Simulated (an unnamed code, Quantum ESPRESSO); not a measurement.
# germanene, 1 layer: simulated STM images, part 3 of 3

Aim: filled- and empty-state images of germanene, 1 layer in the Tersoff-Hamann picture.

Quantum ESPRESSO 7.5; plane-wave DFT, LDA, GBRV ultrasoft pseudopotentials; geometry and cross-check by the unnamed code with PAW datasets.

So far. Step 4 (Potential by pp.x): The vacuum is flat to 0.1 meV/Å, so its level is well defined. Inside the slab the curve depends on the local part of the pseudopotentials; only the vacuum level has a meaning of its own.

### 9. States from 0 to 2.2 eV

ildos3.in reads:

```
&inputpp
  prefix = 'nscf'
  outdir = './out'
  filplot = 'ildos3.dat'
  plot_num = 10
  emin = -2.3273
  emax = -0.1273
/
```

The run is started by

```console
$ OMP_NUM_THREADS=1 mpirun -n 2 pp.x -in ildos3.in > ildos3.out
```

Numbers from this step:

| Property | Result |
| --- | --- |
| corrugation, 0 to 2.2 eV, current set at 2.5 Å | 0.8303 Å |
| corrugation, 0 to 2.2 eV, current set at 3.5 Å | 0.8011 Å |
| decay constant κ of the states from 0 to 2.2 eV (the density falls as exp(−2κz)) | 1.140 Å⁻¹ |

Window 0 to 2.2 eV. Table of planar mean of the window's density by height over the top atom:

| height over the top atom (Å) | planar mean of the window's density (e/Å³) |
| --- | --- |
| 1.50 | 0.0147 |
| 1.70 | 0.00975 |
| 1.90 | 0.00634 |
| 2.10 | 0.00407 |
| 2.30 | 0.00259 |
| 2.50 | 0.00164 |
| 2.70 | 0.00104 |
| 2.90 | 6.6e-4 |
| 3.10 | 4.1e-4 |
| 3.30 | 2.6e-4 |
| 3.50 | 1.7e-4 |
| 3.70 | 1.1e-4 |
| 3.90 | 6.8e-5 |
| 4.10 | 4.3e-5 |
| 4.30 | 2.8e-5 |
| 4.50 | 1.8e-5 |
| 4.70 | 1.2e-5 |
| 4.90 | 7.7e-6 |

Tip height over the top atom over a1 and a2. Window 0 to 2.2 eV about the Fermi level; constant current, set by the mean density at 2.5 Å.

Values in Å, 12 rows by 16 columns, each cell a mean:
```
2.13 2.20 2.30 2.41 2.51 2.58 2.63 2.65 2.64 2.61 2.55 2.47 2.36 2.25 2.16 2.12
2.23 2.35 2.48 2.59 2.68 2.74 2.77 2.77 2.75 2.69 2.61 2.51 2.37 2.25 2.16 2.15
2.35 2.50 2.62 2.72 2.80 2.84 2.85 2.84 2.79 2.72 2.61 2.48 2.33 2.21 2.16 2.22
2.47 2.61 2.72 2.81 2.86 2.88 2.88 2.84 2.77 2.68 2.55 2.40 2.25 2.16 2.19 2.31
2.55 2.68 2.77 2.84 2.87 2.88 2.85 2.79 2.70 2.58 2.42 2.27 2.16 2.14 2.24 2.39
2.58 2.69 2.77 2.82 2.83 2.81 2.77 2.68 2.56 2.42 2.26 2.15 2.11 2.15 2.28 2.43
2.57 2.66 2.72 2.75 2.74 2.70 2.62 2.51 2.37 2.23 2.13 2.08 2.09 2.17 2.29 2.44
2.51 2.58 2.62 2.62 2.59 2.53 2.43 2.31 2.19 2.11 2.07 2.07 2.09 2.16 2.27 2.40
2.41 2.46 2.47 2.45 2.40 2.32 2.23 2.15 2.09 2.08 2.07 2.07 2.10 2.15 2.23 2.32
2.28 2.30 2.30 2.27 2.22 2.17 2.14 2.13 2.13 2.13 2.13 2.12 2.12 2.14 2.18 2.23
2.17 2.17 2.16 2.16 2.17 2.20 2.23 2.26 2.28 2.28 2.27 2.24 2.20 2.17 2.16 2.16
2.11 2.13 2.17 2.23 2.31 2.38 2.44 2.47 2.48 2.47 2.43 2.37 2.29 2.22 2.16 2.12
```
Columns: a1 from 0 to 0.972; rows upwards: a2 from 0 to 0.972.

### 10. Cross-check with the unnamed code

As a check, the same structure is run in the unnamed code.

Level of this step: plane-wave DFT, PBE, unnamed-code PAW (unnamed code).

input.yaml reads:

```yaml
crystal:
  lattice:
    - [4.06, 0.0, 0.0]
    - [-2.03, 3.5160631394, 0.0]
    - [0.0, 0.0, 16.69]
  atoms:
    - { symbol: Ge, position: [0.6666666667, 0.3333333333, 0.4798320918] }
    - { symbol: Ge, position: [0.3333333333, 0.6666666667, 0.5201679082] }
kpoints:
  mp_grid: { grid: [18, 18, 1] }
hamiltonian:
  xc: pbe
scf:
  occupations: { method: fermi_dirac, width: 0.05 }
  convergence: { dr2_threshold: 1.0e-08 }
output:
  band_densities:
    - { e_range: [-1.0, 0.0] }
    - { e_range: [0.0, 1.0] }
    - { e_range: [-0.3, 0.0] }
    - { e_range: [0.0, 2.2] }
  write_potential: true
  write_density: true
  volumetric_format: npy
```

The run is started by

```console
$ dft run input.yaml --threads 2 --pin off --max-ram 4096MiB --backend cpu --events-out ev --progress --plain --runs-dir out
```

Numbers of over 12 decimals in the logs are rounded to 6 here.

Output:

```text
[...]
Crystal: 2 atoms, lattice volume = 238.253 Å³
Basis set: ecut = 420 eV, 4651 PW (Γ)
Bands: 18, of which v1, the nominal top of the filled ones, is band 14 counted from 1 (13 counted from 0)
Symmetry: 12 space group operations
[...]
k-points: 37 of 324
[...]
SCF iter   1: F=—  HF=-8589.012380 eV  |F-HF|=—  |Δ(HF+E_count)|=         —  Δρ=1.00e-3  dr2=3.46e-3  ethr=1.77e-3  ⟨swp⟩=6.3  Hψ=3429  notcnv=0
[...]
SCF iter   8: F=-8589.012154 eV  HF=-8589.012154 eV  |F-HF|=1.13e-10  |Δ(HF+E_count)|=   1.20e-8  Δρ=2.48e-7  dr2=8.02e-11  ethr=3.57e-11  ⟨swp⟩=3.8  Hψ=1849  notcnv=0
SCF 1 converged in 8 iterations: F = -8589.012154 eV  dr2 = 8.02e-11
[...]
NSCF: frozen V_eff on 7 k-points
WARN: The output density's exchange-correlation potential varies sharply where the density is thin. Do not read a vacuum level from v_tot or v_xc, or from such a field of the output density. On a cell that repeats whose density bears no net charge and no dipole along the vacuum's axis use v_es (v_loc + v_h of the components); under efield.dipole_correction with no amplitude use v_es + v_field, which holds any externa [...]
SCF converged after 8 iterations
Free energy (F): -8589.012154 eV
[...]
Internal energy: -8589.011226 eV  (E = F + TS)
E sigma→0 (E₀):  -8589.011690 eV
Entropy (-TS):   -0.000929 eV (-0.464 meV/atom)
Fermi energy:    -2.039635 eV
[...]
--- Band table (eV; the first three rows and the last of 37) ---
  k-point 0: bands = [... 10 lower, -13.2645, -5.5498, -2.5554, -2.5554, -1.6704, 0.2985, 1.7704, 1.7704]
  k-point 1: bands = [... 10 lower, -13.2312, -5.5758, -3.0635, -2.6269, -1.1505, 0.3143, 1.7133, 1.9002]
  k-point 2: bands = [... 10 lower, -13.1317, -5.7022, -3.7202, -2.8154, -0.4838, 0.3521, 1.6732, 2.2595]
  k-point 36: bands = [... 10 lower, -10.2728, -10.2728, -5.7429, -2.0394, -2.0394, 2.3789, 4.0705, 4.0705]
--- Band densities, each state counted as filled ---
  window                                       electrons  max residual (eV)  cut levels
  e_range: [-1, 0]                              0.555556             1.6e-5           0
  e_range: [0, 1]                               0.728395             1.4e-4           0
  e_range: [-0.3, 0]                            0.024691             1.6e-5           0
  e_range: [0, 2.2]                             2.228395             3.9e-4           0
```

Wall time 3.6 s (2 threads); peak memory 0.58 GiB.

Read from the output:

| Property | Result |
| --- | --- |
| free energy | -8589.0122 eV |
| energy at zero smearing | -8589.0117 eV |
| smearing term TS | 9.29e-4 eV |
| Fermi energy | -2.040 eV |
| corrugation, -1 to 0 eV, current set at 3.5 Å | 1.286 Å |
| decay constant κ of the states from -1 to 0 eV (the density falls as exp(−2κz)) | 1.426 Å⁻¹ |
| apparent barrier height (κ/0.512)², -1 to 0 eV | 7.744 eV |
| corrugation, 0 to 1 eV, current set at 2.5 Å | 0.8472 Å |
| corrugation, 0 to 1 eV, current set at 3.5 Å | 0.8038 Å |
| decay constant κ of the states from 0 to 1 eV (the density falls as exp(−2κz)) | 1.280 Å⁻¹ |
| apparent barrier height (κ/0.512)², 0 to 1 eV | 6.246 eV |
| decay constant κ of the states from -0.3 to 0 eV (the density falls as exp(−2κz)) | 1.438 Å⁻¹ |
| apparent barrier height (κ/0.512)², -0.3 to 0 eV | 7.884 eV |
| corrugation, 0 to 2.2 eV, current set at 2.5 Å | 0.8793 Å |

Tip height over the top atom over a1 and a2. Window -1 to 0 eV about the Fermi level; constant current, set by the mean density at 3.5 Å.

Ten even steps from '_' (2.50 Å) to '@' (3.76 Å), each cell a mean:
```
__..::==++++**####%%%%%%%%%%%%%%%%%%%%%%####****++==--::..__
::--==++++**####%%%%%%%%@@@@@@@@@@%%%%%%####****++==--::::..
--==++****####%%%%%%@@@@@@@@@@@@@@%%%%%%####****++====------
++++**####%%%%%%@@@@@@@@@@@@@@@@@@@@%%%%####****++++========
****####%%%%%%@@@@@@@@@@@@@@@@@@@@@@%%%%####****++++++++++++
**####%%%%@@@@@@@@@@@@@@@@@@@@@@@@@@%%%%######****++++++****
##%%%%%%@@@@@@@@@@@@@@@@@@@@@@@@@@%%%%%%######************##
%%%%%%@@@@@@@@@@@@@@@@@@@@@@@@@@@@%%%%%%######********######
%%%%%%@@@@@@@@@@@@@@@@@@@@@@@@@@%%%%%%%%##################%%
%%%%@@@@@@@@@@@@@@@@@@@@@@@@@@%%%%%%%%##################%%%%
%%%%@@@@@@@@@@@@@@@@@@@@@@@@%%%%%%%%%%##################%%%%
%%%%%%@@@@@@@@@@@@@@@@@@%%%%%%%%%%####################%%%%%%
%%%%%%%%%%%%%%%%%%%%%%%%%%%%%%%%########################%%%%
%%%%%%%%%%%%%%%%%%%%%%%%%%################################%%
############################################################
############################################################
************************############################********
++++++++++++++++********########################********++++
==============++++******######################******++++++==
::::::::--====++++****########%%%%%%##########****++++==----
..__..::--==++++****######%%%%%%%%%%%%########****++==--::..
____..::--==++****####%%%%%%%%%%%%%%%%%%######**++++==--..__
```
Columns: a1 from 0 to 0.967; rows upwards: a2 from 0 to 0.967.

Tip height over the top atom over a1 and a2. Window 0 to 1 eV about the Fermi level; constant current, set by the mean density at 2.5 Å.

Values in Å, 12 rows by 16 columns, each cell a mean:
```
2.08 2.17 2.29 2.41 2.51 2.58 2.63 2.66 2.65 2.62 2.56 2.47 2.36 2.24 2.12 2.06
2.20 2.33 2.47 2.58 2.67 2.73 2.76 2.77 2.74 2.69 2.61 2.50 2.37 2.23 2.13 2.11
2.35 2.49 2.62 2.72 2.79 2.83 2.84 2.83 2.78 2.71 2.61 2.48 2.33 2.20 2.15 2.21
2.46 2.60 2.71 2.79 2.85 2.87 2.86 2.83 2.77 2.67 2.55 2.40 2.26 2.17 2.19 2.31
2.55 2.67 2.76 2.82 2.86 2.86 2.84 2.78 2.69 2.57 2.43 2.29 2.19 2.17 2.25 2.39
2.58 2.68 2.76 2.81 2.82 2.80 2.76 2.68 2.57 2.44 2.30 2.19 2.15 2.19 2.30 2.44
2.56 2.65 2.71 2.73 2.72 2.69 2.62 2.52 2.39 2.27 2.17 2.13 2.14 2.20 2.32 2.44
2.50 2.57 2.61 2.61 2.59 2.53 2.44 2.33 2.23 2.15 2.11 2.11 2.14 2.20 2.30 2.41
2.39 2.44 2.45 2.43 2.39 2.32 2.25 2.18 2.14 2.12 2.12 2.12 2.14 2.18 2.25 2.32
2.26 2.28 2.28 2.25 2.22 2.18 2.17 2.17 2.17 2.18 2.18 2.17 2.16 2.16 2.19 2.22
2.12 2.12 2.13 2.14 2.17 2.22 2.26 2.30 2.32 2.32 2.30 2.27 2.22 2.17 2.14 2.12
2.04 2.07 2.13 2.22 2.31 2.38 2.44 2.48 2.50 2.48 2.44 2.38 2.30 2.21 2.12 2.06
```
Columns: a1 from 0 to 0.967; rows upwards: a2 from 0 to 0.967.

### 11. SCF with pw.x, with diagonalization = rmm-davidson

A sensitivity test on the input.

Level of this step: plane-wave DFT, LDA, GBRV ultrasoft pseudopotentials (Quantum ESPRESSO 7.5).

scf.w0.in reads:

```
&control
  prefix = 'scf.w0'
  outdir = './out'
  pseudo_dir = './pseudo'
  calculation = 'scf'
  tprnfor = .true.
/
&system
  ibrav = 0
  nat = 2
  ntyp = 1
  ecutwfc = 40
  ecutrho = 200
  occupations = 'smearing'
  smearing = 'gaussian'
  degauss = 0.01
/
&electrons
  conv_thr = 1e-07
  mixing_beta = 0.4
  electron_maxstep = 120
  mixing_mode = 'local-TF'
  diagonalization = 'rmm-davidson'
/
ATOMIC_SPECIES
  Ge  72.6300  ge_lda_v1.4.uspp.F.UPF
CELL_PARAMETERS angstrom
  4.06000000002031 0.00000000000000 0.00000000000000
  -2.03000000001016 3.51606313938241 0.00000000000000
  0.00000000000000 0.00000000000000 16.69000000000000
ATOMIC_POSITIONS crystal
  Ge  0.666666666667 0.333333333333 0.479832091835
  Ge  0.333333333333 0.666666666667 0.520167908165
K_POINTS automatic
  12 12 1 0 0 0
```

The run is started by

```console
$ OMP_NUM_THREADS=1 mpirun -n 2 pw.x -nk 2 -in scf.w0.in > scf.w0.out
```

Output:

```text
[banner, memory and clock lines left out]
Program PWSCF v.7.5 starts
[citation notice left out]

[...]
Message from routine setup:
[...]
bravais-lattice index     =            0
     lattice parameter (alat)  =       7.6723  a.u.
     unit-cell volume          =    1607.8134 (a.u.)^3
     number of atoms/cell      =            2
     number of atomic types    =            1
     number of electrons       =        28.00
     number of Kohn-Sham states=           18
     kinetic-energy cutoff     =      40.0000  Ry
     charge density cutoff     =     200.0000  Ry
     scf convergence threshold =      1.0E-07
     mixing beta               =       0.4000
     number of iterations used =            8  local-TF  mixing
     Exchange-correlation=  SLA  PZ   NOGX NOGC
                           (   1   1   0   0   0   0   0)

[...]
PseudoPot. # 1 for Ge read from file:
     ./pseudo/ge_lda_v1.4.uspp.F.UPF
     Pseudo is Ultrasoft + core correction, Zval = 14.0
     Generated by new atomic code, or converted to UPF format
     Using radial grid of  873 points,  6 beta functions with:
                l(1) =   0
                l(2) =   0
                l(3) =   1
                l(4) =   1
                l(5) =   2
                l(6) =   2
     Q(r) pseudized with  8 coefficients,  rinner =    1.400   1.400   1.400
                                                       1.400   1.400

     atomic species   valence    mass     pseudopotential
     Ge               14.00    72.63000     Ge( 1.00)

     12 Sym. Ops., with inversion, found

[...]
number of k points=    19  Gaussian smearing, width (Ry)=  0.0100
[...]
Dense  grid:    76845 G-vectors     FFT dimensions: (  36,  36, 144)

     Smooth grid:    55087 G-vectors     FFT dimensions: (  32,  32, 128)

     Initial potential from superposition of free atoms

     starting charge      27.9986, renormalised to      28.0000

     negative rho (up, down):  2.873E-04 0.000E+00
     Starting wfcs are   18 randomized atomic wfcs

     Self-consistent Calculation

     iteration #  1     ecut=    40.00 Ry     beta= 0.40
     Davidson diagonalization with overlap
     ethr =  1.00E-02,  avg # of iterations =  3.8

     Threshold (ethr) on eigenvalues was too large:
     Diagonalizing with lowered threshold

     Davidson diagonalization with overlap
     ethr =  1.20E-04,  avg # of iterations =  3.3

     negative rho (up, down):  3.645E-07 0.000E+00

     total energy              =    -426.08418056 Ry
     estimated scf accuracy    <       0.03678498 Ry

     iteration #  2     ecut=    40.00 Ry     beta= 0.40
[...]
total energy              =    -426.07545598 Ry
     estimated scf accuracy    <       0.02103540 Ry

     iteration #  3     ecut=    40.00 Ry     beta= 0.40
     RMM-DIIS diagonalization
[...]
total energy              =    -426.07645389 Ry
     estimated scf accuracy    <       0.00234660 Ry

     iteration #  4     ecut=    40.00 Ry     beta= 0.40
     RMM-DIIS diagonalization
[...]
total energy              =    -426.07636951 Ry
     estimated scf accuracy    <       0.00102495 Ry

     iteration #  5     ecut=    40.00 Ry     beta= 0.40
[...]
c_bands:  1 eigenvalues not converged
[...]
negative rho (up, down):  3.332E-04 0.000E+00

[...]
total energy              =    -426.07611755 Ry
     estimated scf accuracy    <       0.00061849 Ry

     iteration #  6     ecut=    40.00 Ry     beta= 0.40
     RMM-DIIS diagonalization
[...]
negative rho (up, down):  5.281E-05 0.000E+00

[...]
total energy              =    -426.07618896 Ry
     estimated scf accuracy    <       0.00017356 Ry

     iteration #  7     ecut=    40.00 Ry     beta= 0.40
     RMM-DIIS diagonalization
[...]
negative rho (up, down):  1.595E-03 0.000E+00

[...]
total energy              =    -426.07632936 Ry
     estimated scf accuracy    <       0.00012842 Ry

     iteration #  8     ecut=    40.00 Ry     beta= 0.40
     RMM-DIIS diagonalization
[...]
negative rho (up, down):  3.655E-04 0.000E+00

[...]
total energy              =    -426.07632981 Ry
     estimated scf accuracy    <       0.00001565 Ry

     iteration #  9     ecut=    40.00 Ry     beta= 0.40
     RMM-DIIS diagonalization
[...]
negative rho (up, down):  1.079E-04 0.000E+00

[...]
total energy              =    -426.07633925 Ry
     estimated scf accuracy    <       0.00000516 Ry

     iteration # 10     ecut=    40.00 Ry     beta= 0.40
[...]
negative rho (up, down):  4.941E-05 0.000E+00

[...]
total energy              =    -426.07633956 Ry
     estimated scf accuracy    <       0.00000047 Ry

     iteration # 11     ecut=    40.00 Ry     beta= 0.40
     RMM-DIIS diagonalization
[...]
negative rho (up, down):  6.152E-05 0.000E+00

[...]
End of self-consistent calculation

          k = 0.0000 0.0000 0.0000 (  6957 PWs)   bands (ev):

   -26.9414 -26.9414 -26.8881 -26.8881 -26.8742 -26.8032 -26.7162 -26.7162
   -26.6891 -26.6891 -13.5985  -5.8813  -2.8351  -2.8351  -2.0979   0.0213
     1.4659   1.4659

          k = 0.0000 0.0962 0.0000 (  6893 PWs)   bands (ev):

   -26.9447 -26.9447 -26.8897 -26.8838 -26.8702 -26.8003 -26.7242 -26.7240
   -26.6833 -26.6813 -13.5238  -5.9583  -3.7198  -2.9897  -1.1840   0.0534
     1.3560   1.7497

[...]
the Fermi energy is    -2.3275 ev

!    total energy              =    -426.07633967 Ry
     estimated scf accuracy    <       0.00000003 Ry
     smearing contrib. (-TS)   =      -0.00015899 Ry
     internal energy E=F+TS    =    -426.07618068 Ry

     The total energy is F=E-TS. E is the sum of the following terms:
     one-electron contribution =   -1054.89577095 Ry
     hartree contribution      =     542.38392340 Ry
     xc contribution           =    -114.32888811 Ry
     ewald contribution        =     200.76455498 Ry

     convergence has been achieved in  11 iterations

     negative rho (up, down):  6.152E-05 0.000E+00

     Forces acting on atoms (cartesian axes, Ry/au):

     atom    1 type  1   force =     0.00000000    0.00000000    0.00954276
     atom    2 type  1   force =     0.00000000    0.00000000   -0.00954276

     Total force =     0.013496     Total SCF correction =     0.000532

[...]
```

Beside the run it was changed from:

| quantity | this run | unchanged run | difference |
| --- | --- | --- | --- |
| free energy (eV) | -5797.064 | -5797.064 | -2.7e-7 |
| SCF iterations | 11 | 10 |  |

The free energy moves by -0.00014 meV an atom.

### 12. Ground state, with input_dft = r2scam

Another try, with an input changed as a hurried user might.

scf.bad.in reads:

```
&control
  prefix = 'scf.bad'
  outdir = './out'
  pseudo_dir = './pseudo'
  calculation = 'scf'
  tprnfor = .true.
/
&system
  ibrav = 0
  nat = 2
  ntyp = 1
  ecutwfc = 40
  ecutrho = 200
  occupations = 'smearing'
  smearing = 'gaussian'
  degauss = 0.01
  input_dft = 'r2scam'
/
&electrons
  conv_thr = 1e-07
  mixing_beta = 0.4
  electron_maxstep = 75
  mixing_mode = 'local-TF'
/
ATOMIC_SPECIES
  Ge  72.6300  ge_lda_v1.4.uspp.F.UPF
CELL_PARAMETERS angstrom
  4.06000000002031 0.00000000000000 0.00000000000000
  -2.03000000001016 3.51606313938241 0.00000000000000
  0.00000000000000 0.00000000000000 16.69000000000000
ATOMIC_POSITIONS crystal
  Ge  0.666666666667 0.333333333333 0.479832091835
  Ge  0.333333333333 0.666666666667 0.520167908165
K_POINTS automatic
  12 12 1 0 0 0
```

The run is started by

```console
$ OMP_NUM_THREADS=1 mpirun -n 2 pw.x -nk 2 -in scf.bad.in > scf.bad.out
```

Output:

```text
[banner, memory and clock lines left out]
Program PWSCF v.7.5 starts

          URL

 %%%%%%%%%%%%%%%%%%%%%%%%%%%%%%%%%%%%%%%%%%%%%%%%%%%%%%%%%%%%%%%%%%%%%%%%%%%%%%
     Error in routine set_dft_from_name (1):
     R2SCAM: unrecognized dft
 %%%%%%%%%%%%%%%%%%%%%%%%%%%%%%%%%%%%%%%%%%%%%%%%%%%%%%%%%%%%%%%%%%%%%%%%%%%%%%

     stopping ...
[the rest left out]
```

The input was rejected at the start.

The program's message: “Error in routine set_dft_from_name (1): R2SCAM: unrecognized dft”

The change that led to it: system.input_dft = "r2scam".

The message: “set_dft_from_name (1): R2SCAM: unrecognized dft”. input_dft takes only names from the program's list.

### 13. Outcome

| Quantity | Value |
| --- | --- |
| corrugation, -1 to 0 eV, current set at 3.5 Å | 1.19 Å |
| corrugation, 0 to 1 eV, current set at 2.5 Å | 0.80 Å |
| corrugation, 0 to 1 eV, current set at 3.5 Å | 0.75 Å |
| corrugation, 0 to 2.2 eV, current set at 2.5 Å | 0.83 Å |
| corrugation, 0 to 2.2 eV, current set at 3.5 Å | 0.80 Å |
| work function | 4.73 eV |

**Reading.** The largest range of heights, 1.19 Å, belongs to the window -1 to 0 eV. For filled states (-1 to 0 eV) the brightest point lies 0.0 Å, in the plane, from a top Ge atom, and the map's contrast (largest over least) is 36. For empty states (0 to 1 eV) the brightest point lies 0.0 Å, in the plane, from a top Ge atom, and the map's contrast (largest over least) is 7.9. A free electron at the Fermi level would decay with κ = 0.512 √4.73 = 1.11 1/Å; the first window decays with 1.42 1/Å, as deeper states and momentum along the surface both add to κ. Corrugations from the two codes differ by at most 0.10 Å; the cause was not traced. The unnamed code ran under PBE. The images are Tersoff-Hamann maps for an s-wave tip at heights below those of a real microscope, with no tip-induced band bending.

[Logs are printed without paths, hosts, clocks, repeated set-up lines and the standing remarks that a program may print on its own settings, such as how far it seeks lower states.]

[Hosts, paths, dates, database ids (printed as entryN), source tags and the programs' standing remarks are cut or masked in the printed files.]

[Maps of the electrostatic potential energy from the unnamed code leave out the sawtooth potential of an applied field or a dipole correction, so their vacuum need not be flat; planar profiles and work functions include it.]
